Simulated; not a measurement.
# Calculated records

```
Stretching the linear Sb chain
1.0
     7.50000    0.00000    0.00000
     0.00000    7.50000    0.00000
     0.00000    0.00000    2.73592
Sb
1
Direct
  0.50000 0.50000 0.00000
# method: DFT PBE, plane waves, PAW; relaxation of a chain's period (and 1 further level or step)
# program: unnamed code
# settings of one run: cutoff 420 eV, 1×1×31 k-mesh, Fermi-Dirac occupations, smearing width 0.05 eV, collinear spin, starting moments 0.3 μB
# cost: 11 runs, 1.8 min in all on 4 threads of Intel Xeon 6975P-C (Granite Rapids), shared host (the runs of this entry)
# notes: Values taken over the cell’s volume include its vacuum. The program’s warnings: seeded moment not kept. Spin-orbit coupling is left out. Spin-orbit coupling is left out, which matters for the bands of heavy atoms. No search over magnetic orders was made; another may lie lower. For the perfect chain only parallel moments were started; its antiparallel and spiral orders were not tested. The lead’s cell of one atom keeps the chain straight and evenly spaced; a zigzag or dimerised form may lie lower.
# relaxed cell length: 2.736 Å
# conductance at period × 0.88: 3.00 G₀
# conductance at period × 1.0: 3.00 G₀
# conductance at period × 1.13: 3.00 G₀
# conductance at period × 1.3: 3.00 G₀
# absolute moment at period × 0.88: 0 μB
# absolute moment at period × 1.0: 0 μB
# absolute moment at period × 1.3: 0.124 μB
```

[Logs are printed without paths, hosts, clocks, repeated set-up lines and the standing remarks that a program may print on its own settings, such as how far it seeks lower states.]

[Hosts, paths, dates, database ids (printed as entryN), source tags and the programs' standing remarks are cut or masked in the printed files.]
